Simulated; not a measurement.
# Simulated STM of Fe monolayer on Pt(111), started ferromagnetic

Wanted: filled- and empty-state images of Fe monolayer on Pt(111), started ferromagnetic.

Main program and level: unnamed code; plane-wave DFT, PBE, built-in PAW, in the first sound run; inputs show where later runs differ.

Report form: the programs' logs are mostly left out.

### 1. The starting structure

The cell holds 10 atoms: 8 Pt and 2 Fe. Its edges and angles: a = 5.544 Å, b = 2.772 Å, c = 26.013 Å, α = 90.0°, β = 90.0°, γ = 60.0°. Vacuum lies along c.

### 2. Relaxation

The structure is relaxed first, because levels and dipoles at a surface follow the positions of the outer atoms.

input.yaml

```yaml
crystal:
  lattice:
    - [5.5437171645, 0.0, 0.0]
    - [1.3859292911, 2.4004999479, 0.0]
    - [0.0, 0.0, 26.012913167]
  atoms:
    - { symbol: Pt, position: [0.33333333, 0.66666667, 0.3267607878] }
    - { symbol: Pt, position: [0.83333333, 0.66666667, 0.3267607878] }
    - { symbol: Pt, position: [0.0, 0.0, 0.4137642326] }
    - { symbol: Pt, position: [0.5, 0.0, 0.4137642326] }
    - { symbol: Pt, position: [0.16666667, 0.33333333, 0.5007676775] }
    - { symbol: Pt, position: [0.66666667, 0.33333333, 0.5007676775] }
    - { symbol: Pt, position: [0.33333333, 0.66666667, 0.5877711223] }
    - { symbol: Pt, position: [0.83333333, 0.66666667, 0.5877711223] }
    - { symbol: Fe, position: [0.0, 0.0, 0.6732392122], spin: 3.0 }
    - { symbol: Fe, position: [0.5, 0.0, 0.6732392122], spin: 3.0 }
magnetization:
  spin_polarized: true
kpoints:
  mp_grid: { grid: [6, 11, 1] }
hamiltonian:
  xc: pbe
scf:
  occupations: { method: fermi_dirac, width: 0.1 }
  convergence: { dr2_threshold: 1.0e-08 }
efield:
  axis: 3
  dipole_correction: true
  ramp_position: 0.97
  ramp_width: 0.06
relax:
  f_tol: 0.015
  max_steps: 90
  constraints: [{ sites: [0, 1, 2, 3] }]
output:
  write_potential: true
  write_density: true
  volumetric_format: npy
```

Run with:

```sh
$ dft run input.yaml --threads 4 --pin off --max-ram 12288MiB --backend cpu --events-out ev --progress --plain --runs-dir out
```

The job ended after 7.4 min (4 threads of Arm Neoverse V1, shared host; peak memory 2.2 GiB).

Relaxation path:

```tsv
step	energy less that of the first step (eV)	largest force component (eV/Å)
1	0.0000	1.4702
2	-0.2274	0.3523
3	-0.2466	0.0161
4	-0.2466	0.0025
```

The atoms that moved most (Å):

```tsv
atom	dx	dy	dz	length
Pt7	-0.004	0.004	0.208	0.208
Pt8	-0.004	0.004	0.208	0.208
Pt5	-0.003	-0.001	0.073	0.073
Pt6	-0.003	-0.001	0.073	0.073
Fe9	-0.004	0.004	0.055	0.056
Fe10	-0.004	0.004	0.055	0.056
```

Numbers from this step:

```
energy at zero smearing        : -109142.1900 eV
total moment                   : 6.441 μB
work function, upper face      : 4.540 eV
work function, lower face      : 5.699 eV
dipole along the normal        : 0.08521 e·Å
step between the vacuum levels : -1.159 eV
```

Site moment by atom:

```tsv
atom	site moment (μB)
Pt1	-0.03
Pt2	-0.03
Pt3	-0.04
Pt4	-0.04
Pt5	0.01
Pt6	0.01
Pt7	0.26
Pt8	0.26
Fe9	3.02
Fe10	3.02
```

The relaxation took 4 steps and lowered the energy by 0.25 eV; the largest force on the free atoms ends at 0.0025 eV/Å.

The work function of the upper face is 4.54 eV.

### 3. Band densities for the images

This step: plane-wave DFT, PBE, built-in PAW; Tersoff-Hamann images.

In the Tersoff-Hamann model the current follows the density of the states between the Fermi level and the bias, at the tip's place. That density is a faint tail, so the mesh is dense, empty bands are added and converged tightly, and narrow windows give the spectrum.

input.yaml

```yaml
crystal:
  lattice:
    - [5.5437171645, 0.0, 0.0]
    - [1.3859292911, 2.4004999479, 0.0]
    - [0.0, 0.0, 26.012913167]
  atoms:
    - { symbol: Pt, position: [0.33333333, 0.66666667, 0.3267607878] }
    - { symbol: Pt, position: [0.83333333, 0.66666667, 0.3267607878] }
    - { symbol: Pt, position: [0.0, 0.0, 0.4137642326] }
    - { symbol: Pt, position: [0.5, 0.0, 0.4137642326] }
    - { symbol: Pt, position: [0.1663062304, 0.3328305351, 0.5035615524] }
    - { symbol: Pt, position: [0.6663062304, 0.3328305351, 0.5035615524] }
    - { symbol: Pt, position: [0.3321606298, 0.6683710021, 0.5957649384] }
    - { symbol: Pt, position: [0.8321606298, 0.6683710021, 0.5957649384] }
    - { symbol: Fe, position: [-0.0011621875, 0.0015771642, 0.6753638743], spin: 3.0 }
    - { symbol: Fe, position: [0.4988378125, 0.0015771642, 0.6753638743], spin: 3.0 }
magnetization:
  spin_polarized: true
kpoints:
  mp_grid: { grid: [12, 24, 1] }
hamiltonian:
  xc: pbe
scf:
  occupations: { method: fermi_dirac, width: 0.05 }
  convergence: { dr2_threshold: 1.0e-09 }
  n_extra_bands: 22
efield:
  axis: 3
  dipole_correction: true
  ramp_position: 0.97
  ramp_width: 0.06
output:
  band_densities:
    - { e_range: [-0.2, 0] }
    - { e_range: [-0.7, 0] }
    - { e_range: [-1.5, 0] }
    - { e_range: [0, 0.2] }
    - { e_range: [0, 0.7] }
    - { e_range: [0, 1.5] }
    - { e_range: [-2.0, -1.8] }
    - { e_range: [-1.8, -1.6] }
    - { e_range: [-1.6, -1.4] }
    - { e_range: [-1.4, -1.2] }
    - { e_range: [-1.2, -1.0] }
    - { e_range: [-1.0, -0.8] }
    - { e_range: [-0.8, -0.6] }
    - { e_range: [-0.6, -0.4] }
    - { e_range: [-0.4, -0.2] }
    - { e_range: [0.2, 0.4] }
    - { e_range: [0.4, 0.6] }
    - { e_range: [0.6, 0.8] }
    - { e_range: [0.8, 1.0] }
    - { e_range: [1.0, 1.2] }
    - { e_range: [1.2, 1.4] }
    - { e_range: [1.4, 1.6] }
    - { e_range: [1.6, 1.8] }
    - { e_range: [1.8, 2.0] }
  band_residual_tolerance: 0.0001
  dos: { projected: true, e_range: [-5, 4] }
  write_potential: true
  write_density: true
  volumetric_format: npy
```

Wall time 14 min (4 threads); peak memory 9.4 GiB; 55 min of CPU time.

This step gave:

```
energy at zero smearing        : -109142.1691 eV
total moment                   : 6.506 μB
work function, upper face      : 4.523 eV
work function, lower face      : 5.722 eV
dipole along the normal        : 0.08818 e·Å
decay constant at -0.2 V       : 1.197 Å⁻¹
decay constant at -0.7 V       : 1.195 Å⁻¹
decay constant at -1.5 V       : 1.221 Å⁻¹
decay constant at +0.2 V       : 1.067 Å⁻¹
decay constant at +0.7 V       : 1.053 Å⁻¹
decay constant at +1.5 V       : 1.041 Å⁻¹
step between the vacuum levels : -1.199 eV
```

Tip height over the top atom over a1 and a2. Constant current at the density 1.087e-04 e/Å^3, sample bias +0.2 V, tip polarisation 0.4 along the up spin.

Ten even steps from '_' (2.992 Å) to '@' (3.010 Å):
```
::::--++******++==--::::--++******++==--
::::--++**####**++--::::--++**####**++--
--::--++##%%%%##**==--::--++##%%%%##**==
--::--++##%%%%%%##++--::--++##%%%%%%##++
--::--++##%%@@@@##**--::--++##%%@@@@##**
==::::==**%%@@@@%%**==::::==**%%@@@@%%**
==::::--++%%@@@@%%**==::::--++%%@@@@%%**
++::..::++##%%@@%%##++::..::++##%%@@%%##
++::....--**%%@@%%##++::....--**%%@@%%##
++::....::++##%%%%##++::....::++##%%%%##
++::____..--**####**++::____..--**####**
++::______::++**##**++::______::++**##**
==::______..--++****==::______..--++****
==::..____..::==++++==::..____..::==++++
--::..____..::--====--::..____..::--====
--::::..__..::::------::::..__..::::----
--::::......::::------::::......::::----
::::::::::::::::--::::::::::::::::::--::
::::--------------::::::--------------::
::::--==++++++==--::::::--==++++++==--::
```
Columns: a1 from 0 to 0.95; rows upwards: a2 from 0 to 0.95.

Tip height over the top atom over a1 and a2. Constant current at the density 7.217e-04 e/Å^3, sample bias +0.7 V.

Ten even steps from '0' (2.992 Å) to '9' (3.010 Å):
```
99863225789986322578
99864224689986422468
88864223578886422357
78764222467876422246
67764222356776422235
56654222245665422224
34543222233454322223
33333222223333322222
22222222222222222222
21111222222111122222
21101223332110122333
31000134443100013444
42100135554210013555
53100135665310013566
65200136776520013677
76310136787631013678
87521136888752113688
98631136899863113689
98742236899874223689
99753235799975323579
```
Columns: a1 from 0 to 0.95; rows upwards: a2 from 0 to 0.95.

Tip height over the top atom over a1 and a2. Constant current at the density 1.089e-06 e/Å^3, sample bias -0.2 V.

Ten even steps from '0' (4.986 Å) to '9' (5.008 Å):
```
00257886410025788641
00257887520025788752
11257998631125799863
32357999753235799975
43457999864345799986
54457999975445799997
65567999986556799998
76667899987666789998
87677899998767789999
87777889988777788998
87777888888777788888
77788777777778877777
67788776666778877666
56778765555677876555
45677765434567776543
34677764323467776432
13577764211357776421
02467764200246776420
01467875200146787520
00357875300035787530
```
Columns: a1 from 0 to 0.95; rows upwards: a2 from 0 to 0.95.

Tip height over the top atom over a1 and a2. Constant current at the density 2.601e-06 e/Å^3, sample bias -0.7 V.

Ten even steps from '_' (4.991 Å) to '@' (5.004 Å):
```
____--**%%@@%%**==..____--**%%@@%%**==..
____--++##@@@@##++::____--++##@@@@##++::
::..--++##@@@@%%**--::..--++##@@@@%%**--
------++##@@@@@@##++------++##@@@@@@##++
==--==**##@@@@@@%%**==--==**##@@@@@@%%**
**++++**##@@@@@@@@##**++++**##@@@@@@@@##
##******%%@@@@@@@@%%##******%%@@@@@@@@%%
%%##**##%%@@@@@@@@@@%%##**##%%@@@@@@@@@@
@@%%##%%%%@@@@@@@@@@@@%%##%%%%@@@@@@@@@@
@@%%%%%%@@@@@@@@@@@@@@%%%%%%@@@@@@@@@@@@
@@@@@@@@@@@@%%%%%%%%@@@@@@@@@@@@%%%%%%%%
%%%%@@@@@@@@%%######%%%%@@@@@@@@%%######
##%%@@@@@@%%##******##%%@@@@@@%%##******
**##%%@@@@%%##**++++**##%%@@@@%%##**++++
==**##@@@@%%##++==--==**##@@@@%%##++==--
--++**%%@@%%**++------++**%%@@%%**++----
::--**%%@@%%**++--..::--**%%@@%%**++--..
__--++##%%%%##++::____--++##%%%%##++::__
__..==**%%@@##++--____..==**%%@@##++--__
____--**%%@@%%**--______--**%%@@%%**--__
```
Columns: a1 from 0 to 0.95; rows upwards: a2 from 0 to 0.95.

Density over a1 and a2. Constant height 5 Å over the top atom, sample bias +0.2 V.

Ten even steps from '_' (2.08 × 1e-6 e/Å³) to '@' (2.10 × 1e-6 e/Å³):
```
__..--**##%%%%**==::__..--**##%%%%**==::
....--**##%%%%##++--....--**##%%%%##++--
::::--**%%@@@@%%**==::::--**%%@@@@%%**==
--::==**%%@@@@@@##++--::==**%%@@@@@@##++
======**%%@@@@@@%%**======**%%@@@@@@%%**
**++++**%%@@@@@@@@##**++++**%%@@@@@@@@##
##++++**%%@@@@@@@@%%##++++**%%@@@@@@@@%%
##****##%%@@@@@@@@%%##****##%%@@@@@@@@%%
%%##**##%%%%@@@@@@%%%%##**##%%%%@@@@@@%%
%%##**####%%@@@@@@%%%%##**####%%@@@@@@%%
%%########%%%%%%%%%%%%########%%%%%%%%%%
############%%%%################%%%%####
####****########**######****########**##
********######**++++********######**++++
++******##****++====++******##****++====
==++****####**++----==++****####**++----
::==++**####**++--::::==++**####**++--::
..--++**####**++--....--++**####**++--..
__::==**######++--..__::==**######++--..
__..==**##%%##**--..__..==**##%%##**--..
```
Columns: a1 from 0 to 0.95; rows upwards: a2 from 0 to 0.95.

The local density of states 4 A over the top atom by energy, zero at the Fermi level; values in e/(Å³ eV):

```tsv
energy (eV)	mean over the cell	over the first top atom	over the second top atom	over Fe (atom 9)	over Pt (atom 7)
-1.90	9.2e-6	9.3e-6	9.3e-6	9.3e-6	9.1e-6
-1.70	1.3e-5	1.3e-5	1.3e-5	1.3e-5	1.3e-5
-1.50	2.2e-5	2.3e-5	2.3e-5	2.3e-5	2.2e-5
-1.30	2.8e-5	2.8e-5	2.8e-5	2.8e-5	2.8e-5
-1.10	3.1e-5	3.0e-5	3.0e-5	3.0e-5	3.1e-5
-0.90	4.0e-5	4.0e-5	4.0e-5	4.0e-5	4.1e-5
-0.70	3.8e-5	3.7e-5	3.7e-5	3.7e-5	3.8e-5
-0.50	3.1e-5	3.1e-5	3.1e-5	3.1e-5	3.1e-5
-0.30	3.4e-5	3.2e-5	3.2e-5	3.2e-5	3.5e-5
-0.10	5.9e-5	5.4e-5	5.4e-5	5.4e-5	6.3e-5
0.10	9.2e-5	9.1e-5	9.1e-5	9.1e-5	9.3e-5
0.30	2.6e-4	2.6e-4	2.6e-4	2.6e-4	2.6e-4
0.50	7.9e-5	8.0e-5	8.0e-5	8.0e-5	7.8e-5
0.70	9.0e-5	9.1e-5	9.1e-5	9.1e-5	8.9e-5
0.90	1.1e-4	1.1e-4	1.1e-4	1.1e-4	1.1e-4
1.10	9.4e-5	9.6e-5	9.6e-5	9.6e-5	9.2e-5
1.30	1.0e-4	1.1e-4	1.1e-4	1.1e-4	1.0e-4
1.50	1.1e-4	1.2e-4	1.2e-4	1.2e-4	1.1e-4
1.70	1.1e-4	1.1e-4	1.1e-4	1.1e-4	1.1e-4
1.90	2.0e-4	2.0e-4	2.0e-4	2.0e-4	2.0e-4
```

Table of spin polarisation of the vacuum states at 4 A by energy, zero at the Fermi level:

```tsv
energy (eV)	mean over the cell	over the first top atom	over the second top atom	over Fe (atom 9)	over Pt (atom 7)
-1.90	0.0866	0.120	0.120	0.120	0.0567
-1.70	0.447	0.469	0.469	0.469	0.436
-1.50	0.664	0.679	0.679	0.679	0.656
-1.30	0.128	0.155	0.155	0.155	0.114
-1.10	0.0671	0.103	0.103	0.103	0.0548
-0.90	-0.0757	-0.0446	-0.0446	-0.0446	-0.0883
-0.70	0.142	0.179	0.179	0.179	0.127
-0.50	0.475	0.520	0.520	0.520	0.464
-0.30	0.402	0.490	0.490	0.490	0.371
-0.10	0.224	0.348	0.348	0.348	0.150
0.10	-0.713	-0.706	-0.706	-0.706	-0.718
0.30	-0.495	-0.490	-0.490	-0.490	-0.498
0.50	-0.282	-0.280	-0.280	-0.280	-0.282
0.70	-0.0420	-0.0454	-0.0454	-0.0454	-0.0356
0.90	0.146	0.133	0.133	0.133	0.155
1.10	0.348	0.321	0.321	0.321	0.374
1.30	0.317	0.251	0.251	0.251	0.341
1.50	0.0452	0.0373	0.0373	0.0373	0.0465
1.70	0.285	0.285	0.285	0.285	0.285
1.90	-0.0899	-0.0947	-0.0947	-0.0947	-0.0888
```

States from 0 to 0.7 eV. Planar mean of the window's density against height over the top atom:

```tsv
height over the top atom (Å)	planar mean of the window's density (e/Å³)
1.50	0.0102
1.75	0.00702
2.00	0.00464
2.25	0.00299
2.50	0.00189
2.75	0.00117
3.00	7.2e-4
3.25	4.4e-4
3.50	2.6e-4
3.75	1.6e-4
4.00	9.3e-5
4.25	5.5e-5
4.50	3.2e-5
4.75	1.9e-5
5.00	1.1e-5
5.25	6.2e-6
5.50	3.6e-6
5.75	2.1e-6
6.00	1.2e-6
6.25	6.8e-7
6.50	3.9e-7
6.75	2.3e-7
```

Projected DOS per atom over height of the atomic layer and energy from the Fermi level. Layers: Pt2 Pt2 Pt2 Pt2 Fe2 from below.

Ten even steps from '0' (0.13 states/eV) to '9' (2.70 states/eV), each cell a mean:
```
00000
00000
00000
00000
00001
00002
00019
00017
10113
67524
76536
54434
64345
64556
53647
53347
75549
86665
66562
45752
34450
23351
```
Columns: height of the atomic layer (Å) from 8.5 to 17.6 (not evenly spaced); rows upwards: energy from the Fermi level (eV) from -4.97 to 3.92.

Spin density in the ca plane at fractional y = 0.000, with atoms of Pt and Fe within 0.2 Å of it.

Values in e/Å³, 8 rows by 16 columns, each cell a mean:
```
0.0 0.0 0.0 0.0 0.0 0.0 0.0 0.0 0.4 1.6 0.1 0.0 0.0 0.0 0.0 0.0
0.0 0.0 0.0 0.0 0.0 0.0 0.0 0.0 0.0 0.0 0.0 0.0 0.0 0.0 0.0 0.0
0.0 0.0 0.0 0.0 0.0 0.0 0.0 0.0 0.0 0.1 0.0 0.0 0.0 0.0 0.0 0.0
0.0 0.0 0.0 0.0 0.0 0.0 0.0 0.0 0.7 2.8 0.1 0.0 0.0 0.0 0.0 0.0
0.0 0.0 0.0 0.0 0.0 0.0 0.0 0.0 0.4 1.6 0.1 0.0 0.0 0.0 0.0 0.0
0.0 0.0 0.0 0.0 0.0 0.0 0.0 0.0 0.0 0.0 0.0 0.0 0.0 0.0 0.0 0.0
0.0 0.0 0.0 0.0 0.0 0.0 0.0 0.0 0.0 0.1 0.0 0.0 0.0 0.0 0.0 0.0
0.0 0.0 0.0 0.0 0.0 0.0 0.0 0.0 0.7 2.8 0.1 0.0 0.0 0.0 0.0 0.0
```
Columns run along c (16.0 Å, from fractional 0.33 to 0.94 of the cell), rows up along a (5.5 Å). Atoms in or near the plane, at fractional coordinates: Pt at (0.41, 0.00), Pt at (0.41, 0.50), Fe at (0.68, 0.00), Fe at (0.68, 0.50).

Band density in the ca plane at fractional y = 0.000, with atoms of Pt and Fe within 0.2 Å of it.

Ten steps, logarithmic in the rise over the least value, from '0' (0.00 Å⁻³) to '9' (0.75 Å⁻³), each cell a mean:
```
00014666631000000000001379731000000000000000
22102555520122100012111245532100000000000000
33211233210233310023321112332100000000000000
44310011001234321024321012322100000000000000
33211233210233310023311112332100000000000000
22103555520122100012111245532100000000000000
00014666631000000000001379731000000000000000
00014666531000000000000279731000000000000000
11003666530011000001101367632000000000000000
33201444310123210012211133432100000000000000
44310111100234320024321012322100000000000000
44310111100234320024321012322100000000000000
32202444310123210012211134432100000000000000
11003666530011000001101367632000000000000000
00014666531000000000000279731000000000000000
```
Columns run along c (16.0 Å, from fractional 0.33 to 0.94 of the cell), rows up along a (5.5 Å). Atoms in or near the plane, at fractional coordinates: Pt at (0.41, 0.00), Pt at (0.41, 0.50), Fe at (0.68, 0.00), Fe at (0.68, 0.50).

Band density in the ca plane at fractional y = 0.000, with atoms of Pt and Fe within 0.2 Å of it.

Values in units of 1e-1 Å⁻³, 8 rows by 16 columns, each cell a mean:
```
0.2 0.9 3.8 1.0 0.2 0.1 0.1 0.2 1.1 4.6 0.2 0.0 0.0 0.0 0.0 0.0
1.1 0.2 0.5 0.2 0.9 0.6 0.4 0.8 0.2 0.5 0.2 0.0 0.0 0.0 0.0 0.0
0.8 0.3 1.2 0.3 0.7 0.5 0.3 0.6 0.3 0.8 0.2 0.0 0.0 0.0 0.0 0.0
0.1 1.0 4.4 1.1 0.1 0.1 0.1 0.1 1.4 7.1 0.2 0.0 0.0 0.0 0.0 0.0
0.2 0.9 3.8 1.0 0.2 0.1 0.1 0.2 1.1 4.6 0.2 0.0 0.0 0.0 0.0 0.0
1.1 0.2 0.5 0.2 0.9 0.6 0.4 0.8 0.2 0.5 0.2 0.0 0.0 0.0 0.0 0.0
0.8 0.3 1.2 0.3 0.7 0.5 0.3 0.6 0.3 0.8 0.2 0.0 0.0 0.0 0.0 0.0
0.1 1.0 4.4 1.1 0.1 0.1 0.1 0.1 1.4 7.1 0.2 0.0 0.0 0.0 0.0 0.0
```
Columns run along c (16.0 Å, from fractional 0.33 to 0.94 of the cell), rows up along a (5.5 Å). Atoms in or near the plane, at fractional coordinates: Pt at (0.41, 0.00), Pt at (0.41, 0.50), Fe at (0.68, 0.00), Fe at (0.68, 0.50).

By hand: a state at energy E under a flat barrier decays with κ = 0.512 √(barrier in eV) Å⁻¹. For the window at +0.2 V the mean barrier is 4.52 − (+0.10) = 4.42 eV, so κ = 1.08 Å⁻¹ for states at the zone centre; the fit gives 1.07 Å⁻¹. The two agree.

Over the biases and setpoints the corrugation runs from 0.0016 to 0.15 Å.

(Part 1 of 3 ends here.)

[Logs are printed without paths, hosts, clocks, repeated set-up lines and the standing remarks that a program may print on its own settings, such as how far it seeks lower states.]

[Hosts, paths, dates, database ids (printed as entryN), source tags and the programs' standing remarks are cut or masked in the printed files.]
